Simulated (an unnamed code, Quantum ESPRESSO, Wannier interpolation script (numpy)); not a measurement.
# 1 ML Ni on Ir(111), fcc site, 1 substrate layers: anomalous Hall and Nernst conductivities from Wannier functions, part 2 of 2

How large a transverse current does the Berry curvature of 1 ML Ni on Ir(111), fcc site, 1 substrate layers drive, and how does it follow the filling?

unnamed code; PBE, plane waves, spinors with spin–orbit coupling; Wannier interpolation.

So far. Step 2 (SCF on spinors): The run ends ferromagnetic, in the typed pattern.

## Step 4: Sums over the zone

Level of this step: Wannier interpolation of PBE plane-wave DFT on spinors with spin-orbit coupling, norm-conserving fully relativistic potentials; rigid bands, intrinsic parts; majority spin along the axis (Wannier interpolation script (numpy)).

The Berry curvature peaks sharply where spin–orbit coupling splits states near the Fermi energy, so the sum is repeated on finer meshes, and a temperature smooths the occupation step.

A script picks the subspace from the projections, lowers the spread by a short descent, and takes spin and orbital operators from the orthonormalised projections. Pairs of states closer than 0.02 eV are damped in the spin and orbital sums (the key broadening serves the optics alone). Meshes are rounded to multiples of the Wannier mesh, and the results are averaged over the point group, which imposes its zeros and equalities. The tops of the windows are set anew from the energies on the Wannier mesh. The cell holds 16.1 Å along the normal, vacuum included. Logs give S/cm of that cell; tables and results give the sheet's conductance, and components with a current or field along the normal have no meaning. The axis is that of the majority spin, which the programs print as a positive magnetization.

berry.in

```
seed = w
model = projections
fermi_energy = 1.70836
temperature = 300
threads = 2
electrons = 19
moments = 0.000 -0.000 0.297  0.000 0.000 0.806
meshes = 54 54 1  114 114 1  168 168 1
reduce_mesh = true
outer_window = -6.84 39.70
frozen_window = -6.84 4.71
subspace_iterations = 15
spread_steps = 150
start = atomic
broadening = 0.2
plane = -0.5 -0.5 -0.0  1 0 0  0 1 0
plane_points = 61
node_window = 0.2
node_mesh = 14
tight_binding_limit = true
bands_file = bands.tsv
path = 0 0 0  0.50000006 -7.55e-08 0  0.33333337 0.33333322 0  0 0 0
check_window = 1.5
```

Run with:

```console
$ python berry.py berry.in
```

Numbers of over 12 decimals in the logs are rounded to 6 here.

What it wrote:

```text
Wannier interpolation of Berry-phase quantities

 bands 159, functions 36, k-points 36 (6 6 1), neighbours 8
 states in the outer window: 118 to 142; frozen: 20 to 26
 subspace: Omega_I = 27.8000 A^2 after 15 iterations; least singular value of the projections 6.03e-02; spread descent 150 steps; share on the trial orbitals 0.9660
 total spread 35.3654 A^2
   n      centre (A)                     spread (A^2)
   1    0.5023   -0.3033    7.3539     1.2610
   2    0.0140    0.0189    7.1744     0.8888
   3    0.2930    0.2373    6.0899     1.3710
   4    0.2460    0.2963    6.1632     1.2789
   5   -0.4805    0.1099    6.5213     1.3413
   6   -0.4193    0.0846    6.5071     1.2904
[...]
sums are averaged over 6 operations of the point group (3 with time reversal)
 Fermi level of the model for 19 electrons at 300 K: 1.6894 eV (-19 meV from the typed one)

 bands on the path within 1.5 eV of the Fermi level: miss against the run's own, r.m.s. 12.2 meV, largest 138 meV (924 levels)
 model ready after 15 s

 anomalous Hall conductivity at the Fermi level (S/cm)
   mesh            T = 0: yz          zx          xy    |  T: yz          zx          xy       seconds   points summed
   54   54    1          0.0         0.0      -228.1  |         0.0         0.0      -226.0       3.6      2916
  114  114    1          0.0         0.0      -268.7  |         0.0         0.0      -230.4       3.1      2520
  168  168    1          0.0         0.0       -17.2  |         0.0         0.0      -174.7       6.2      5220
 mesh 54 54 1: spin Hall z:xy x:yz y:zx     194.9       9.7      -5.5; orbital    1533.4    -207.3     526.6; Nernst   0.000   0.000  -0.547
 mesh 114 114 1: spin Hall z:xy x:yz y:zx     168.8       9.3      -4.5; orbital    1492.4    -206.9     495.1; Nernst   0.000   0.000  -0.710
 mesh 168 168 1: spin Hall z:xy x:yz y:zx     165.4       9.2     -14.7; orbital    1499.3    -206.9     493.5; Nernst   0.000   0.000  -0.741
 without the off-diagonal position elements, mesh 114 114 1, at T:         0.0         0.0      -233.8
 largest part removed by the averaging on the shifted mesh 54 54 1 (noise of model and mesh): ahc 1, shc 49, ohc 64

 at the Fermi level, T = 300 K: states below 19.000, density of states 4.332 /eV a cell
 anomalous Nernst conductivity yz zx xy (A/(m K)):     0.000     0.000    -0.741
 plasma energies xx yy zz (eV):    3.142    3.142    0.000
 spin moment of the model (muB):    0.000    0.000    1.259
 orbital moment about the atoms (muB):   0.0000   0.0000   0.1049
 spin Hall conductivity ((hbar/e) S/cm); rows current, columns field
   x       -81.5        0.0        0.0
             0.0       81.5        9.2
             0.0       14.7        0.0
   y         0.0       81.5       -9.2
            81.5        0.0        0.0
           -14.7        0.0        0.0
   z         0.0      165.4        0.0
          -165.4        0.0        0.0
             0.0        0.0        0.0
 orbital (atom-centred) Hall conductivity ((hbar/e) S/cm); rows current, columns field
   x      -305.7        0.0        0.0
             0.0      305.7     -206.9
             0.0     -493.5        0.0
   y         0.0      305.7      206.9
           305.7        0.0        0.0
           493.5        0.0        0.0
   z         0.0     1499.3        0.0
         -1499.3        0.0        0.0
             0.0        0.0        0.0
 Berry curvature dipole D_ab:   0.0000   0.0093   0.0000  -0.0093   0.0000   0.0000   0.0000   0.0000   0.0000

[...]
curvature map on 61 x 61 points: largest |Omega| x y z (A^2)      123.5      143.6      710.1

 touching points of neighbouring bands within 0.2 eV: 0 found (0 s; the search isn't exhaustive)
    k (fractional)              lower band  E-EF (eV)  Chern number

 done after 33 s
```

Run time: 33 s. Hardware: 2 threads of Arm Neoverse V2, shared host; peak memory 0.58 GiB.

The model follows the run's bands within 1.5 eV of the Fermi energy to 12 meV r.m.s. and 138 meV at worst, inside the 50 and 400 meV that were set as limits.

Wannier model against the run's bands. Electronic bands along the path, in eV, zero at the Fermi level of the self-consistent run; # counts the bands kept:

```csv
point,#16,#17,#18,#19,#20,#21,#22,#23
Γ,-1.17,-1.11,-1.04,-0.49,-0.43,0.01,0.49,0.51
0.47 of the way,-1.18,-0.98,-0.73,-0.63,-0.39,0.02,0.30,0.61
M,-0.19,0.08,0.35,1.28,1.47,1.71,1.89,2.99
0.53 of the way,-0.55,-0.45,-0.07,0.10,0.43,3.52,3.79,4.91
K,-0.86,-0.47,-0.15,-0.06,0.45,5.17,5.33,6.49
0.53 of the way,-1.02,-0.73,-0.47,-0.31,-0.14,0.10,0.30,0.86
Γ,-1.17,-1.11,-1.04,-0.49,-0.43,0.01,0.49,0.51
```

The same for DFT:

```csv
point,#16,#17,#18,#19,#20,#21,#22,#23
Γ,-1.17,-1.11,-1.03,-0.49,-0.43,0.01,0.49,0.51
M,-0.19,0.08,0.35,1.28,1.47,1.72,1.89,2.99
K,-0.86,-0.47,-0.15,-0.06,0.45,4.76,4.93,5.57
Γ,-1.17,-1.11,-1.03,-0.49,-0.43,0.01,0.49,0.51
```

On the meshes from coarse to fine the Hall conductance at 300 K reads -0.937, -0.956 and -0.725 e²/h. The last step changes it by about 32 %, so the sum is not converged.

On the meshes from coarse to fine the spin Hall component z:xy at 300 K reads 0.808, 0.700 and 0.686 (hbar/e) e²/h. The last step changes it by about 2 %.

T = 300 K, mesh [168, 168, 1]. The anomalous Hall conductivity, xy by shift of the Fermi energy, zero at the neutral filling:

```csv
shift of the Fermi energy (eV),"anomalous Hall conductivity, xy (e²/h)"
-1.50,1.09
-1.40,-1.23
-1.35,-2.14
-1.25,-2.18
-1.20,-1.13
-1.10,1.27
-1.00,-0.881
-0.95,-0.566
-0.85,-0.172
-0.75,0.143
-0.70,0.314
-0.60,-0.068
-0.55,-1.19
-0.45,-0.359
-0.35,-1.94
-0.30,-2.98
-0.20,-3.58
-0.10,-1.35
-0.05,-0.99
0.00,-0.725
0.05,-0.637
0.10,-0.448
0.20,-0.407
0.30,3.33
0.35,5.75
0.45,5.06
0.55,3.45
0.60,3.53
0.70,2.65
0.75,1.99
0.85,1.56
0.95,1.14
1.00,0.957
1.10,0.693
1.20,0.653
1.25,0.709
1.35,0.762
1.40,0.665
1.50,0.323
```

Bands and moments of 0 K. Table of anomalous Nernst conductivity, xy by T:

```csv
T (K),"anomalous Nernst conductivity, xy (nA/K)"
50,-2.27
100,-1.98
150,-1.49
200,-1.18
300,-1.19
400,-1.72
500,-2.53
```

T = 300 K, mesh [168, 168, 1]. The spin Hall conductivity, z:xy by shift of the Fermi energy, zero at the neutral filling:

```csv
shift of the Fermi energy (eV),"spin Hall conductivity, z:xy ((hbar/e) e²/h)"
-1.50,0.282
-1.40,0.47
-1.35,0.334
-1.25,-0.099
-1.20,-0.36
-1.10,-1.42
-1.00,-1.26
-0.95,-1.17
-0.85,-0.478
-0.75,-0.083
-0.70,-0.047
-0.60,0.15
-0.55,0.224
-0.45,0.295
-0.35,1.06
-0.30,1.37
-0.20,0.992
-0.10,0.355
-0.05,0.405
0.00,0.686
0.05,0.874
0.10,0.91
0.20,0.799
0.30,1.13
0.35,1.56
0.45,1.59
0.55,1.25
0.60,1.40
0.70,1.22
0.75,0.985
0.85,0.914
0.95,0.864
1.00,0.788
1.10,0.631
1.20,0.487
1.25,0.395
1.35,0.187
1.40,0.085
1.50,-0.09
```

Sign(Ω) log10(1 + |Ω|/Å²), Ω along z of the filled states over k along [1.0, 0.0, 0.0] and k along [0.0, 1.0, 0.0].

Values, 12 rows by 16 columns, each cell a mean:
```
 0.66  0.30 -0.51  0.49  0.46  0.07 -0.33  0.54  0.48 -0.42 -0.55 -0.28 -0.23 -0.63 -0.44  0.20
-0.63  0.43  0.49  0.48  0.55  0.58  0.42  0.54  0.25 -0.68 -0.49 -0.21 -0.22 -0.19 -0.06 -0.73
-0.44 -0.52  0.21  0.08 -0.44  0.32  0.03 -0.31  0.20 -0.27 -0.53 -0.30 -0.22 -0.18 -0.22 -0.28
-0.40 -0.54 -0.10  0.23  0.19  0.45  0.99  0.63  0.42  0.13 -0.40 -0.52 -0.33 -0.37 -0.11 -0.32
-0.63 -0.54 -0.06 -0.29 -0.73 -0.56  0.84  0.88 -0.42 -0.80 -0.35 -0.02 -0.47 -0.66 -0.47 -0.68
 0.14  0.18  0.29  0.34 -0.05 -0.72 -0.07  1.22  0.39 -0.49 -0.37  0.39  0.11  0.06  0.08  0.37
 0.67  0.62  0.60  0.17 -0.47  0.56  1.01  1.22  1.05  1.10  0.76  0.66 -0.61  0.38  0.43  0.47
-0.57 -0.28 -0.72  0.52  0.30  0.48  0.97  0.71 -0.54 -0.38  0.49  1.08  0.14  0.52  0.45 -0.52
 0.03 -0.35 -0.29  0.31  0.55  0.57 -0.08 -0.10  0.00 -0.79 -0.38  0.50 -0.47  0.48  0.64  0.42
 0.18 -0.11 -0.36 -0.10  0.20  0.39  0.29  0.11  0.24  0.08 -0.19  0.39  0.09  0.45  0.46  0.19
-0.65 -0.39 -0.34 -0.29 -0.45 -0.68 -0.37  0.63  0.38 -0.30 -0.49 -0.40 -0.24  0.24  0.39 -0.54
 0.38 -0.30 -0.41  0.12  0.04 -0.43 -0.30  0.76  0.24 -0.60 -0.62 -0.41 -0.49 -0.62 -0.20  0.66
```
Columns: k along [1.0, 0.0, 0.0] from -0.5 to 0.5; rows upwards: k along [0.0, 1.0, 0.0] from -0.5 to 0.5.

## Step 5: The same on the program's own minimised functions

The Hall conductivity doesn't hang on the choice of functions if both span the same states, so a second set is a check.

berry.in

```
seed = w
model = tb_file
fermi_energy = 1.70836
temperature = 300
threads = 2
electrons = 19
moments = 0.000 -0.000 0.297  0.000 0.000 0.806
meshes = 54 54 1  114 114 1
all_quantities = false
reduce_mesh = true
bands_file = bands.tsv
path = 0 0 0  0.50000006 -7.55e-08 0  0.33333337 0.33333322 0  0 0 0
check_window = 1.5
```

Run with:

```console
$ python berry.py berry.in
```

What it wrote:

```text
Wannier interpolation of Berry-phase quantities

 model read from w_tb: 36 functions, 67 lattice vectors, mesh 6 6 1
 total spread 31.9934 A^2
   n      centre (A)                     spread (A^2)
   1    0.2606   -0.6303    7.6975     1.3231
   2   -0.4935    0.5624    7.8683     1.0841
   3    0.1082   -0.2933    5.9394     1.4684
   4   -0.2722    0.1675    5.6592     1.2049
   5    1.1020   -0.5047    6.9059     1.1049
   6    0.3870    1.0023    6.9757     1.7947
[...]
sums are averaged over 6 operations of the point group (3 with time reversal)
 Fermi level of the model for 19 electrons at 300 K: 1.6912 eV (-17 meV from the typed one)

 bands on the path within 1.5 eV of the Fermi level: miss against the run's own, r.m.s. 6.3 meV, largest 53 meV (922 levels)
 model ready after 1 s

 anomalous Hall conductivity at the Fermi level (S/cm)
   mesh            T = 0: yz          zx          xy    |  T: yz          zx          xy       seconds   points summed
   54   54    1          0.0         0.0      -131.9  |         0.0         0.0       -76.8       1.4      2916
  114  114    1          0.0         0.0      -402.9  |         0.0         0.0      -254.2       1.2      2520
 largest part removed by the averaging on the shifted mesh 54 54 1 (noise of model and mesh): ahc 4

 at the Fermi level, T = 300 K: states below 19.000, density of states 4.359 /eV a cell
 anomalous Nernst conductivity yz zx xy (A/(m K)):     0.000     0.000    -0.979

[...]
done after 4 s
```

Wall time 3.9 s (2 threads); peak memory 0.15 GiB; 6.9 s of CPU time.

Numbers from this step:

- miss along the path near the Fermi energy, r.m.s.: 0.006284 eV
- total spread: 31.99 Å²

On the same mesh the Hall value goes from -0.956 to -1.05 e²/h, a change of 10 %, on a mesh that isn't converged, so noise and choice aren't told apart. The Nernst value goes from -1.1 to -1.6 nA/K.

## Step 6: Another try

This run tests a mistake that is easy to make.

Edit berry.in of step 5 so:

```diff
@@ -1,3 +1,3 @@
 seed = w
-model = tb_file
+model = projections
 fermi_energy = 1.70836
@@ -8,4 +8,9 @@
 meshes = 54 54 1  114 114 1
-all_quantities = false
 reduce_mesh = true
+outer_window = -6.84 39.70
+subspace_iterations = 15
+spread_steps = 150
+start = atomic
+broadening = 0.2
+frozen_window = -6.84 14.79
 bands_file = bands.tsv
```

Run with:

```console
$ python berry.py berry.in
```

What it wrote:

```text
Wannier interpolation of Berry-phase quantities

 bands 159, functions 36, k-points 36 (6 6 1), neighbours 8
 states in the outer window: 118 to 142; frozen: 38 to 40
 Error: more frozen states than functions at some k-point
```

It took 2.2 s on 2 threads; peak memory 0.58 GiB.

The run ended with an error.

The program's message: “Error: more frozen states than functions at some k-point”

The change that led to it: frozen_window = "-6.84 14.79".

Every frozen state needs a function of its own, and at some k-point this window holds more states than there are functions. The top of the frozen window has to come down.

## Step 7: A variant

This run tests a mistake that is easy to make.

input.yaml

```yaml
crystal:
  lattice:
    - [2.709068, 0.0, 0.0]
    - [-1.354534, 2.346121, 0.0]
    - [0.0, 0.0, 16.070086]
  atoms:
    - { symbol: Ir, position: [0.0, 0.0, 0.435592] }
    - { symbol: Ni, position: [0.666667, 0.333333, 0.564408], spin: 1.0, spin_axis: [0.0, 0.0, 1.0] }
kpoints:
  mp_grid: { grid: [9, 9, 1] }
scf:
  occupations: { method: fermi_dirac, width: 0.05 }
  n_extra_bands: 19
  max_iter: 120
hamiltonian:
  xc: pbe
  pseudopotentials: { kind: nc_fr }
magnetization:
  noncollinear: true
  spin_orbit: true
basis:
  ecutwfc: 1070.0
checkpoint:
  read: ck
  post_process_only: true
output:
  wannier:
    kmesh: [6, 6, 1]
    projections:
      - { species: Ir, l: s, shell: 6 }
      - { species: Ir, l: p, shell: 6 }
      - { species: Ir, l: d, shell: 5 }
      - { species: Ni, l: s, shell: 4 }
      - { species: Ni, l: p, shell: 4 }
      - { species: Ni, l: d, shell: 3 }
    seedname: w
    disentanglement:
      window: [-6.84, 39.71]
      frozen_window: [-6.84, 38.71]
      conv_tol: 1.0e-07
      mix: 0.5
    minimise: true
    conv_tol: 1.0e-05
    max_iter: 1500
    write_tb: true
    ahc: { kmesh: [18, 18, 1], sigma_tolerance_s_per_cm: 50.0 }
```

Run with:

```console
$ dft run input.yaml --threads 2 --pin off --max-ram 6144MiB --backend cpu --events-out ev --progress --plain --runs-dir out
```

What it wrote:

```text
Warning: the atoms were moved onto the symmetric positions of the space group found under crystal.symmetry.tolerance 1.0e-5 (fractional; no operation is sought that the atoms, as they stand in a round, miss by more than twice it, and no atom is moved by as much as it), and the run uses the moved positions. Before a round's move an operation carried an atom to 1.35e-6 Å from where it should land, the largest such dist [...]
Warning: basis.ecutwfc = 1070 eV is below the records' recommended 1333.357926 eV, and the density's cutoff is lower with it unless basis.ecutrho_ratio is high enough to keep the records' density cutoff: compare with a run at a higher cutoff
Ir: the file doesn't list 6p, so it is added from the neutral free atom
Ni: the file doesn't list 4p, so it is added from the neutral free atom
scf.n_extra_bands = 19 over 35 filled bands (N_el = 35.0): the run solves 54 bands
Engine: dft, aarch64-unknown-linux-gnu
Pseudopotentials: kind: nc_fr
Pseudopotential: Ir, nc_fr, valence charge 17, recommended cutoff 925.187132 eV (normal), Ir.nc_fr.paw (PseudoDojo's, or run here from an input of PseudoDojo's: the run reads no file of this project's for it)
Pseudopotential: Ni, nc_fr, valence charge 18, recommended cutoff 1333.357926 eV (normal), Ni.nc_fr.paw (PseudoDojo's, or run here from an input of PseudoDojo's: the run reads no file of this project's for it)
Functional definition: PBE
  parameter kappa = 0.804
  parameter beta = 0.066725
  exchange = pbe_x(kappa = kappa, mu = beta*pi^2/3)
  correlation = pbe_c(beta = beta)
Crystal: 2 atoms, lattice volume = 102.138 Å³
Basis set: ecut = 1070 eV, 8119 PW (Γ)
Bands: 54, of which v1, the nominal top of the filled ones, is band 35 counted from 1 (34 counted from 0)
Symmetry: 3 space group operations + 3 with time reversal
Magnetic group: BNS 156.51 (UNI 1281), of the structure as read, at distance tolerance 4.7e-5 Å
k-points: 19 of 81 (time reversal used)
Projection manifold: j_resolved (fully-relativistic pseudo-atomic orbitals)
Non-local potential: Ir, projectors of the file, l = 0: 2, l = 1: 4, l = 2: 4, l = 3: 4
Non-local potential: Ni, projectors of the file, l = 0: 2, l = 1: 4, l = 2: 4
Initial density: read from a saved state, or passed on in memory by an earlier SCF of this step, an earlier step, the calling program or the single point that the run made first
Stability of the state it starts from, as read at its close in the noncollinear treatment: not read negative (Ritz values of 1 − χ₀K, real part plus size of imaginary part, from 0.36 to 0.45, by its mixing steps under the symmetry group of the SCF that read it)
Starting moments: Σ|m| = 1 μB on 1 of 2 sites; this step starts from the density that it was given
Initial wavefunctions: pseudopotential atomic-orbital guess
Functional: x = pbe(κ = 0.804, μ = 0.219515), c = pbe(β = 0.066725)
NSCF: frozen V_eff on 19 k-points
SCF 1: post-processed at a frozen density
NSCF: frozen V_eff on 12 k-points
the Wannier pass solved 12 of the 36 points of its mesh, and has the states at the others by symmetry: states obtained by the crystal's operations at points that were solved too leave a residual of 2.95e-13 eV (read by the count's bands and the next), within 1.11e-5 eV
NSCF: frozen V_eff on 12 k-points
the Wannier pass solved 12 of the 36 points of its mesh, and has the states at the others by symmetry: states obtained by the crystal's operations at points that were solved too leave a residual of 8.85e-13 eV (read by the count's bands and the next), within 1.11e-5 eV
NSCF: frozen V_eff on 12 k-points
the Wannier pass solved 12 of the 36 points of its mesh, and has the states at the others by symmetry: states obtained by the crystal's operations at points that were solved too leave a residual of 1.09e-12 eV (read by the count's bands and the next), within 1.11e-5 eV
NSCF: frozen V_eff on 12 k-points
```

It took 6.8 min on 2 threads; peak memory 2.4 GiB.

The run was cut off at its time limit.

The fault put into the input: frozen window far too high.

Every frozen state needs a function of its own; a window this high holds far more states than there are functions. It has to end a few eV above the Fermi energy.

## Step 8: Summary of results

```
state                                                     : ferromagnetic
anomalous Hall conductivity at 300 K, σ_xy                : -0.725 e²/h
anomalous Nernst conductivity at 300 K, α_xy              : -1.19 nA/K
spin Hall conductivity z:xy (spin:current,field) at 300 K : 0.686 (hbar/e) e²/h
Wannier functions                                         : 36, miss along the path 12 meV r.m.s. near the Fermi energy
```

At 300 K the intrinsic Hall conductivity of the sheet is -0.725 e²/h (in doubt, see below). The spin Hall conductivity z:xy is 0.686 (hbar/e) e²/h. Within ±1.0 eV this spin Hall component is largest in size, about 1.8, with the Fermi energy shifted by 0.40 eV, and it changes sign in that range; away from zero shift the mesh wasn't checked. Two sets of Wannier functions give Hall values 9.3 % apart on the same mesh. In doubt: the Hall value (not converged in the mesh). A shift of the Fermi energy by ±0.1 eV moves the largest component between -1.35 and -0.448 e²/h, so doping, disorder or another functional can change it much. The curvature is concentrated in small spots (up to 710 Å² on the map), which is why the sums need dense meshes. In the results only the spin Hall component with the spin along the moments is given; where spin–orbit splittings are small, it also hangs on the damping of close pairs (0.02 eV here). Only the intrinsic part is computed; wherever there are carriers, scattering adds side-jump and skew parts of either sign. The typed magnetic state was kept; it was not shown to be the lowest, and a real sample may order otherwise. The atoms were not relaxed.

[Logs and program files are shortened in this print: banners, set-up blocks, solver, clock and traceback lines can be left out without a mark of their own.]

[Logs are printed without paths, hosts, clocks, repeated set-up lines and the standing remarks that a program may print on its own settings, such as how far it seeks lower states.]

[Hosts, paths, dates, database ids (printed as entryN), source tags and the programs' standing remarks are cut or masked in the printed files.]

[Where a cell is said to come from a database of computed structures, the database is the Materials Project.]

[Lattice constants of own cells that a recipe calls measured were typed without a cited source.]

[This study's Quantum ESPRESSO runs used version 7.5.]
